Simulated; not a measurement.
Computed results, one entry a study.

```json
{"subject": "Surface bands of Mo(110), 11 layers", "lattice_ang": [[2.2274, -1.575, 0.0], [2.2274, 1.575, 0.0], [0.0, 0.0, 40.2739]], "atoms": [["Mo", 1.0, 0.0, 0.2277], ["Mo", 0.5, 0.5, 0.2798], ["Mo", 1.0, 0.0, 0.3347], ["Mo", 0.5, 0.5, 0.3894], ["Mo", 0.0, 0.0, 0.4447], ["Mo", 0.5, 0.5, 0.5], ["Mo", 0.0, 0.0, 0.5553], ["Mo", 0.5, 0.5, 0.6106], ["Mo", 0.0, 1.0, 0.6653], ["Mo", 0.5, 0.5, 0.7202], ["Mo", 0.0, 1.0, 0.7723]], "method": "plane-wave DFT, PBEsol, built-in PAW (and 1 further level or step)", "program": "unnamed code", "settings_of_one_run": "cutoff 420 eV, 16×16×1 k-mesh, Fermi-Dirac occupations, smearing width 0.05 eV, surface Mo(110), 11 layers, PAW set soft 2", "cost": "5 runs, 54 min in all on 4 threads of Arm Neoverse V1, shared host (the runs of this entry)", "notes": "The program’s warnings: xc potential rough in thin density. The slab has an inversion centre, so with spin-orbit coupling every level stays doubly degenerate, and a Rashba splitting of one face can’t be read off as a split pair. The in-plane lattice is held at a typed value, so part of the relaxation answers the strain against the functional’s own lattice constant. Image-potential states are missing at this level, since the potential falls off too fast in the vacuum.", "results": {"work_function": "4.64 eV", "surface_weighted_level_nearest_the_fermi_level_at_the_zone_centre": "-1.24 eV"}}
```

[Logs are printed without paths, hosts, clocks, repeated set-up lines and the standing remarks that a program may print on its own settings, such as how far it seeks lower states.]

[Hosts, paths, dates, database ids (printed as entryN), source tags and the programs' standing remarks are cut or masked in the printed files.]

[Maps of the electrostatic potential energy from the program leave out the sawtooth potential of an applied field or a dipole correction, so their vacuum need not be flat; planar profiles and work functions include it.]
